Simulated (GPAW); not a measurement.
Computed results, one entry a study.

```
Work function of 1T-GeS2 monolayer at several levels
1.0
     3.44236    0.00000    0.00000
    -1.72118    2.98118    0.00000
     0.00000    0.00000   20.79420
S Ge
2 1
Direct
  0.66667 0.33333 0.43281
  0.33333 0.66667 0.56719
  0.00000 0.00000 0.50000
# method: GPAW, PAW setups; slab in vacuum (and 2 further levels or steps)
# program: GPAW 26.7.0
# settings of one run: mode pw, cutoff 400 eV, PBE, k mesh (9, 9), fermi-dirac smearing, smearing width 0.05 eV, nbands 200, dipole on, probe 6.8 Å, vac 9 Å
# cost: 10 runs, 5 min in all on 1 thread of Arm Neoverse V2, shared host (the runs of this entry)
# notes: Work functions of a gapped slab move with the place of the Fermi level in the gap; over the runs without a planted fault the highest filled level on the mesh lies 6.34 (lcao) to 6.86 eV (vdW-DF2) under the upper vacuum level. The layer’s cell and atoms come from the relaxation; spin-orbit coupling and temperature are left out.
# work function, both faces (Fermi level placed in the gap by the smearing): 6.06 eV
# ionisation energy from the upper face (highest filled level on the mesh): 6.47 eV
# electron affinity from the upper face (lowest empty Kohn-Sham level on the mesh): 5.66 eV
# dipole along the normal: 4.6e-4 e Å, near the numerical noise
```

[Logs are printed without paths, hosts, clocks, repeated set-up lines and the standing remarks that a program may print on its own settings, such as how far it seeks lower states.]

[Hosts, paths, dates, database ids (printed as entryN), source tags and the programs' standing remarks are cut or masked in the printed files.]
